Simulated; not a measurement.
## Pb-Y-Pb stack of (100) layers: lattice stability ahead of a resistivity run

The cell holds 3 atoms: 2 Pb and 1 Y. Its edges and angles: a = 3.301 Å, b = 3.301 Å, c = 33.991 Å, α = 90.0°, β = 90.0°, γ = 90.0°. Vacuum lies along c.

```xyz
3
Lattice="3.3011 0.0000 0.0000 0.0000 3.3011 0.0000 0.0000 0.0000 33.9914" Properties=species:S:1:pos:R:3
Pb    0.0000    0.0000    5.5893
Y     1.6505    1.6505    8.0479
Pb    0.0000    0.0000   10.5064
```

```yaml
method: DFT PBEsol, scalar-relativistic, plane waves, PAW; PAW set soft_1
program: unnamed code
settings_of_one_run: cutoff 420 eV, 6×6×1 k-mesh, Methfessel-Paxton occupations, smearing width 0.2 eV, 2×2×1 q-mesh, PAW set soft 1
cost: 7 runs, 6.1 min in all on 4 threads of Arm Neoverse V2, shared host (the runs of this entry)
notes: Values taken over the cell’s volume include its vacuum. The program’s warnings: eigensolver not converged, symmetry narrowed by fft grid and vibrations at or below zero. No spin–orbit coupling, which matters for Pb. The structure is a hand-built model. The structure was built by hand as an ordered model, and its stability against other phases was not tested.
phonon_run_of_the_rows_without_a_label_of_their_own: PBEsol, q 2×2×1, k 6×6×1
softest_mode_on_the_q_mesh: -34.5 cm⁻¹ at q = (0.5, 0.5, 0)
highest_frequency_solved_or_plainly_interpolated: 155 cm⁻¹
```

The lattice is dynamically unstable at this level: a mode at q = (0.5, 0.5, 0) is imaginary, 34.5i cm⁻¹, so no harmonic coupling constant or resistivity is defined for this structure. These meshes are coarse, and single modes of a metal can move by tens of cm⁻¹ with the k mesh. The mode is weak and these meshes are coarse, so a denser k mesh or another smearing could remove it. Spin–orbit coupling, left out here, matters for Pb.

[Logs are printed without paths, hosts, clocks, repeated set-up lines and the standing remarks that a program may print on its own settings, such as how far it seeks lower states.]

[Hosts, paths, dates, database ids (printed as entryN), source tags and the programs' standing remarks are cut or masked in the printed files.]
